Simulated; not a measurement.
## Current across vacuum gaps: Pt(110) / 4.75 Å vacuum / Pt(110) and others

Aim: how fast does the conductance fall with the vacuum gap, starting from Pt(110) / 4.75 Å vacuum / Pt(110)?

Calculated with an electronic-structure code; plane-wave DFT, PBEsol, PAW files; density and current solved under bias between two reservoirs (Landauer), atoms on ideal sites; PAW set soft_1.

Report form: the programs' logs are mostly left out.

## Step 1: Set-up

The cell holds 34 atoms: 34 Pt. Its edges and angles: a = 2.773 Å, b = 3.922 Å, c = 63.120 Å, α = 90.0°, β = 90.0°, γ = 90.0°. It derives from Pt. Regions: left lead, 17 atoms (17 Pt); right lead, 17 atoms (17 Pt). Vacuum lies along c.

## Step 2: Gap of 4.75 Å

The density is solved on a 7×5 mesh with one point along the slab's normal, since vacuum closes the cell; the transmission takes a finer 16×12 mesh, because tunnelling weighs small parts of the zone. The current is taken at 300 K, and the energy step of 0.036 eV resolves that Fermi function; the density is filled with the wider smearing of 0.1 eV, which the coarser mesh needs. The outer part of each lead acts as a reservoir.

Input file input.yaml:

```yaml
crystal:
  lattice:
    - [2.7731313745, 0.0, 0.0]
    - [0.0, 3.9218, 0.0]
    - [0.0, 0.0, 63.1201019913]
  atoms:
    - { symbol: Pt, position: [0.0, 0.0, 0.1108996941] }
    - { symbol: Pt, position: [0.5, 0.5, 0.1328667956] }
    - { symbol: Pt, position: [0.0, 0.0, 0.1548338971] }
    - { symbol: Pt, position: [0.5, 0.5, 0.1768009986] }
    - { symbol: Pt, position: [0.0, 0.0, 0.1987681001] }
    - { symbol: Pt, position: [0.5, 0.5, 0.2207352016] }
    - { symbol: Pt, position: [0.0, 0.0, 0.2427023031] }
    - { symbol: Pt, position: [0.5, 0.5, 0.2646694046] }
[... 22 atom lines left out ...]
    - { symbol: Pt, position: [0.5, 0.5, 0.8231990014] }
    - { symbol: Pt, position: [0.0, 0.0, 0.8451661029] }
    - { symbol: Pt, position: [0.5, 0.5, 0.8671332044] }
    - { symbol: Pt, position: [0.0, 0.0, 0.8891003059] }
kpoints:
  mp_grid: { grid: [7, 5, 1] }
hamiltonian:
  xc: pbesol
  pseudopotentials: { kind: paw, paw: { folder: soft_1 }, xc_functional: pbe }
scf:
  occupations: { method: fermi_dirac, width: 0.1 }
  max_iter: 80
output:
  current_voltage:
    leads: [[7, 9], [24, 26]]
    bias: [0.6]
    kmesh: [16, 12]
    de: 0.036
    electrode_ends: [16, 17]
  write_potential: true
  write_density: true
  volumetric_format: npy
  elf: true
```

Started as:

```sh
dft run input.yaml --threads 4 --pin off --max-ram 15360MiB --backend cpu --events-out ev --progress --plain --runs-dir out
```

The job ended after 21 min (4 threads of Arm Neoverse V2, shared host; peak memory 8 GiB; 77 min of CPU time).

This step gave:

```yaml
free_energy: -421097.3975 eV
energy_at_zero_smearing: -421096.4200 eV
fermi_energy: 15.95 eV
conductance_at_0_v: 1.43e14 S/m²
conductance_at_0_v_per_cell: 0.2010 G₀
current_at_0p6_v: 6.20e-6 A
voltage_drop_at_0p6_v: 0.5849 V
cell_area: 10.88 Å²
i_v_at_the_lowest_positive_bias_per_cell: 0.1333 G₀
```

Cell area 10.876 Å². The current through one cell, I by bias:

```csv
bias (V),"current through one cell, I (μA)"
0.000,0
0.600,6.20
```

Curves for up to five of the biases; the window between the two Fermi levels is ±V/2. Transmission per spin, zone mean against energy, zero at the mean Fermi level; read off at these points:

```csv
energy (eV),0 V,0.6 V
-0.576,-,0.150
-0.540,-,0.158
-0.504,-,0.161
-0.468,-,0.158
-0.432,-,0.157
-0.360,-,0.166
-0.324,-,0.159
-0.288,0.224,0.152
-0.252,0.235,0.145
-0.216,0.237,0.126
-0.180,0.231,0.124
-0.144,0.234,0.124
-0.108,0.213,0.129
-0.072,0.217,0.127
-0.036,0.209,0.130
0.000,0.204,0.134
0.036,0.204,0.137
0.072,0.166,0.130
0.108,0.167,0.139
0.144,0.180,0.137
0.180,0.137,0.127
0.216,0.136,0.134
0.252,0.135,0.133
0.288,0.130,0.128
0.324,-,0.121
0.360,-,0.107
0.432,-,0.110
0.468,-,0.110
0.504,-,0.111
0.540,-,0.111
0.576,-,0.112
```

Open channels of the leads at 0 V, zone mean against energy, zero at the Fermi level:

```csv
energy (eV),channels left,channels right
-0.288,3.22,3.22
-0.252,3.27,3.27
-0.216,3.36,3.36
-0.180,3.36,3.36
-0.144,3.41,3.41
-0.108,3.11,3.11
-0.072,3.08,3.08
-0.036,3.02,3.02
0.000,3.14,3.14
0.036,2.84,2.84
0.072,2.57,2.57
0.108,2.35,2.35
0.144,2.17,2.17
0.180,2.01,2.01
0.216,1.99,1.99
0.252,1.94,1.94
0.288,1.84,1.84
```

Hartree potential energy less that at 0 V, planar mean, 0.6 V against z:

```csv
z (Å),"Hartree potential energy less that at 0 V, planar mean, 0.6 V (eV)"
0,-4.7e-4
2,0.106
4,0.213
6,0.296
8,0.301
10,0.301
12,0.300
14,0.299
16,0.297
18,0.295
20,0.292
22,0.293
24,0.293
26,0.294
28,0.287
30,0.262
32,-0.109
34,-0.290
36,-0.291
38,-0.292
40,-0.292
42,-0.292
44,-0.294
46,-0.293
48,-0.296
50,-0.297
52,-0.298
54,-0.298
56,-0.299
58,-0.268
60,-0.167
62,-0.0602
```

Valence density in the ca plane at fractional y = 0.000, with atoms of Pt within 0.2 Å of it. It is the smooth field of the valence electrons, not physical close to the nuclei.

Ten even steps from '0' (0 e/Å³) to '9' (11 e/Å³), each cell a mean:
```
86200037851001587300027862001478410000000000
43100013420000243100013420000133200000000000
10000000000000000000000100000000000000000000
00000000000000000000000000000000000000000000
00000000000000000000000000000000000000000000
21000012210000122000001210000122100000000000
75100026631001466200015641000366300000000000
97200048961001698400038972001599510000000000
```
Columns run along c (16.0 Å, from fractional 0.71 to 0.97 of the cell), rows up along a (2.8 Å). Atoms in or near the plane, at fractional coordinates: Pt at (0.76, 0.00), Pt at (0.80, 0.00), Pt at (0.85, 0.00), Pt at (0.89, 0.00).

Electrostatic potential energy in the ca plane at fractional y = 0.000, with atoms of Pt within 0.2 Å of it. With pseudopotentials it is smooth inside the atoms' cores, unlike the true potential.

Ten even steps from '0' (-58 eV) to '9' (21 eV), each cell a mean:
```
01489720016985100379840014897200269999999999
23799853248997423689963247998532589999999999
77899987789999877899987779999877899999999999
99999999999999999999999999999999999999999999
88999998889999888999998889999988999999999999
45899974468998644799975458999744689999999999
01589831027996201489851025897311379999999999
00389720015885100279830004896200169999999999
```
Columns run along c (16.0 Å, from fractional 0.71 to 0.97 of the cell; values clipped at the 3rd and 97th percentile), rows up along a (2.8 Å). Atoms in or near the plane, at fractional coordinates: Pt at (0.76, 0.00), Pt at (0.80, 0.00), Pt at (0.85, 0.00), Pt at (0.89, 0.00).

ELF in the ca plane at fractional y = 0.000, with atoms of Pt within 0.2 Å of it. It is the smooth field of the valence electrons, not physical close to the nuclei.

Ten even steps from '0' (0.00) to '9' (0.60), each cell a mean:
```
99844599996446999854589997446999964210000000
88643478885335888743468886334788864210000000
55432345553223555432345554223455553210000000
44322234443223444322234443222345543210000000
44322344443223444432234443223345543210000000
77533467764334777643357775334677754210000000
99744589996446999854479997445899964210000000
99854599997447999854589997446999974210000000
```
Columns run along c (16.0 Å, from fractional 0.71 to 0.97 of the cell), rows up along a (2.8 Å). Atoms in or near the plane, at fractional coordinates: Pt at (0.76, 0.00), Pt at (0.80, 0.00), Pt at (0.85, 0.00), Pt at (0.89, 0.00).

I/V at 0.6 V is 0.1333 G0 per cell. The conductance at 0 V is 1.5 times that: the 0 V transmission averaged over ±0.3 eV is 0.19; the step from there to 0.13 is the change of the transmission under bias.

By hand: at 0.6 V the transmission averages 0.133 per spin between −V/2 and V/2, so I ≈ G0 T V = 7.748×10⁻⁵ S × 0.133 × 0.6 V = 6.2e-6 A, against 6.2e-6 A from the program's sum.

## Step 3: The sweep at 6.5 Å, gap 6.5 A, plane to plane

The gap changes to 6.5 Å.

The cell differs from the one that the last finished run ended in (c 63.120 → 64.870 Å).

Input file input.yaml:

```yaml
crystal:
  lattice:
    - [2.7731313745, 0.0, 0.0]
    - [0.0, 3.9218, 0.0]
    - [0.0, 0.0, 64.8701019913]
  atoms:
    - { symbol: Pt, position: [0.0, 0.0, 0.1079079543] }
    - { symbol: Pt, position: [0.5, 0.5, 0.1292824495] }
    - { symbol: Pt, position: [0.0, 0.0, 0.1506569448] }
    - { symbol: Pt, position: [0.5, 0.5, 0.17203144] }
    - { symbol: Pt, position: [0.0, 0.0, 0.1934059353] }
    - { symbol: Pt, position: [0.5, 0.5, 0.2147804306] }
    - { symbol: Pt, position: [0.0, 0.0, 0.2361549258] }
    - { symbol: Pt, position: [0.5, 0.5, 0.2575294211] }
[... 22 atom lines left out ...]
    - { symbol: Pt, position: [0.5, 0.5, 0.82796856] }
    - { symbol: Pt, position: [0.0, 0.0, 0.8493430552] }
    - { symbol: Pt, position: [0.5, 0.5, 0.8707175505] }
    - { symbol: Pt, position: [0.0, 0.0, 0.8920920457] }
kpoints:
  mp_grid: { grid: [7, 5, 1] }
hamiltonian:
  xc: pbesol
  pseudopotentials: { kind: paw, paw: { folder: soft_1 }, xc_functional: pbe }
scf:
  occupations: { method: fermi_dirac, width: 0.1 }
  max_iter: 80
output:
  current_voltage:
    leads: [[7, 9], [24, 26]]
    bias: [0.6]
    kmesh: [16, 12]
    de: 0.036
    electrode_ends: [16, 17]
  write_potential: true
  write_density: true
  volumetric_format: npy
```

Elapsed: 24 min, on 4 threads; peak memory 7.3 GiB; 84 min of CPU time.

This step gave:

```yaml
free_energy: -421097.3542 eV
energy_at_zero_smearing: -421096.3771 eV
fermi_energy: 15.38 eV
conductance_at_0_v: 3.64e12 S/m²
conductance_at_0_v_per_cell: 0.005108 G₀
current_at_0p6_v: 1.45e-7 A
voltage_drop_at_0p6_v: 0.5993 V
i_v_at_the_lowest_positive_bias_per_cell: 0.003121 G₀
```

Cell area 10.876 Å². Current through one cell, I against bias:

```csv
bias (V),"current through one cell, I (nA)"
0.000,0
0.600,145
```

I/V at 0.6 V is 0.003121 G0 per cell, against 0.1333 at 4.75 Å. The conductance at 0 V is 1.6 times that: the 0 V transmission averaged over ±0.3 eV is 0.0045; the step from there to 0.0031 is the change of the transmission under bias.

## Step 4: The sweep at 3.25 Å, gap 3.25 A, plane to plane

The gap changes to 3.25 Å.

The cell differs from the one that the last finished run ended in (c 64.870 → 61.620 Å).

Input file input.yaml:

```yaml
crystal:
  lattice:
    - [2.7731313745, 0.0, 0.0]
    - [0.0, 3.9218, 0.0]
    - [0.0, 0.0, 61.6201019913]
  atoms:
    - { symbol: Pt, position: [0.0, 0.0, 0.1135992927] }
    - { symbol: Pt, position: [0.5, 0.5, 0.1361011328] }
    - { symbol: Pt, position: [0.0, 0.0, 0.158602973] }
    - { symbol: Pt, position: [0.5, 0.5, 0.1811048132] }
    - { symbol: Pt, position: [0.0, 0.0, 0.2036066534] }
    - { symbol: Pt, position: [0.5, 0.5, 0.2261084936] }
    - { symbol: Pt, position: [0.0, 0.0, 0.2486103338] }
    - { symbol: Pt, position: [0.5, 0.5, 0.271112174] }
[... 22 atom lines left out ...]
    - { symbol: Pt, position: [0.5, 0.5, 0.8188951868] }
    - { symbol: Pt, position: [0.0, 0.0, 0.841397027] }
    - { symbol: Pt, position: [0.5, 0.5, 0.8638988672] }
    - { symbol: Pt, position: [0.0, 0.0, 0.8864007073] }
kpoints:
  mp_grid: { grid: [7, 5, 1] }
hamiltonian:
  xc: pbesol
  pseudopotentials: { kind: paw, paw: { folder: soft_1 }, xc_functional: pbe }
scf:
  occupations: { method: fermi_dirac, width: 0.1 }
  max_iter: 80
output:
  current_voltage:
    leads: [[7, 9], [24, 26]]
    bias: [0.6]
    kmesh: [16, 12]
    de: 0.036
    electrode_ends: [16, 17]
  write_potential: true
  write_density: true
  volumetric_format: npy
```

Elapsed: 23 min, on 4 threads; peak memory 7 GiB.

Numbers from this step:

| Quantity | Value |
| --- | --- |
| free energy | -421098.1897 eV |
| energy at zero smearing | -421097.2199 eV |
| Fermi energy | 16.46 eV |
| conductance at 0 V | 6.78e14 S/m² |
| conductance at 0 V per cell | 0.9513 G₀ |
| current at 0.6 V | 3.43e-5 A |
| voltage drop at 0.6 V | 0.4933 V |
| I/V at the lowest positive bias, per cell | 0.7367 G₀ |

Cell area 10.876 Å². The current through one cell, I by bias:

```csv
bias (V),"current through one cell, I (μA)"
0.000,0
0.600,34.3
```

I/V at 0.6 V is 0.7367 G0 per cell, against 0.003121 at 6.5 Å. The conductance at 0 V is 1.3 times that: the 0 V transmission averaged over ±0.3 eV is 0.92; the step from there to 0.74 is the change of the transmission under bias.

By hand for the two widest gaps: β = ln(0.133/0.00312) / (6.5 − 4.75) Å = 2.15 Å⁻¹, and ħ²β²/8m = 0.9525 eV Å² × β² = 4.38 eV.

## Step 5: Cost and result by level

Times are for 4 threads of Arm Neoverse V2, shared host. The series side by side:

```csv
no.,"gap (A, plane to plane)","I/V at the lowest positive bias, per cell (G₀)",current at 0.6 V (A),time,memory (GiB)
1,3.25,0.7367,3.43e-5,23 min,7.0
2,4.75,0.1333,6.20e-6,21 min,8.0
3,6.5,0.003121,1.45e-7,24 min,7.3
```

The runs together. Table of transmission per spin at 0 V, zone mean by energy, zero at the Fermi level:

```csv
energy (eV),3.25,4.75,6.5
-0.288,1.15,0.224,0.00387
-0.252,1.16,0.235,0.00403
-0.216,1.13,0.237,0.00417
-0.180,1.11,0.231,0.00424
-0.144,1.09,0.234,0.00440
-0.108,1.01,0.213,0.00424
-0.072,1.03,0.217,0.00419
-0.036,0.990,0.209,0.0119
0.000,0.962,0.204,0.00405
0.036,0.900,0.204,0.00406
0.072,0.878,0.166,0.00330
0.108,0.798,0.167,0.00337
0.144,0.742,0.180,0.00347
0.180,0.717,0.137,0.00765
0.216,0.699,0.136,0.00325
0.252,0.659,0.135,0.00340
0.288,0.642,0.130,0.00329
```

## Step 6: Outcome

- I/V at 0.6 V, gap 3.25 Å: 0.7367 G0 per cell
- I/V at 0.6 V, gap 4.75 Å: 0.1333 G0 per cell
- I/V at 0.6 V, gap 6.5 Å: 0.003121 G0 per cell
- decay constant β over all gaps: 1.69 Å⁻¹
- decay constant β between the two widest gaps: 2.15 Å⁻¹
- apparent barrier ħ²β²/8m from the widest gaps: 4.38 eV

Between the two widest gaps the current (at 0.6 V) falls by a factor of 8.5 per ångström (β = 2.1 Å⁻¹), an apparent barrier of 4.4 eV. The gaps are counted from plane to plane of nuclei. Over all gaps β is 1.7 Å⁻¹, lower, since the current saturates towards contact (0.74 G0 per cell at 3.25 Å). An apparent barrier under the work function is expected while the two surface potentials overlap. The conductance at 0 V is 1.3 times I/V at 3.25 Å, 1.5 times I/V at 4.75 Å and 1.6 times I/V at 6.5 Å. At 6.5 Å the 0 V transmission averaged over ±0.3 eV is 0.0045; the step from there to 0.0031 is the change of the transmission under bias. The decay is taken from the current. At 0.6 V the share of the bias that falls between the cuts in the two leads rises from 82 % at 3.25 Å to 99.9 % at 6.5 Å. On every other k-point the current at 6.5 Å differs by up to 0.61 % (at 0.6 V), a sign, though no proof, that the mesh serves. Spin-orbit coupling is left out, which matters for Pt.

[Logs are printed without paths, hosts, clocks, repeated set-up lines and the standing remarks that a program may print on its own settings, such as how far it seeks lower states.]

[Hosts, paths, dates, database ids (printed as entryN), source tags and the programs' standing remarks are cut or masked in the printed files.]
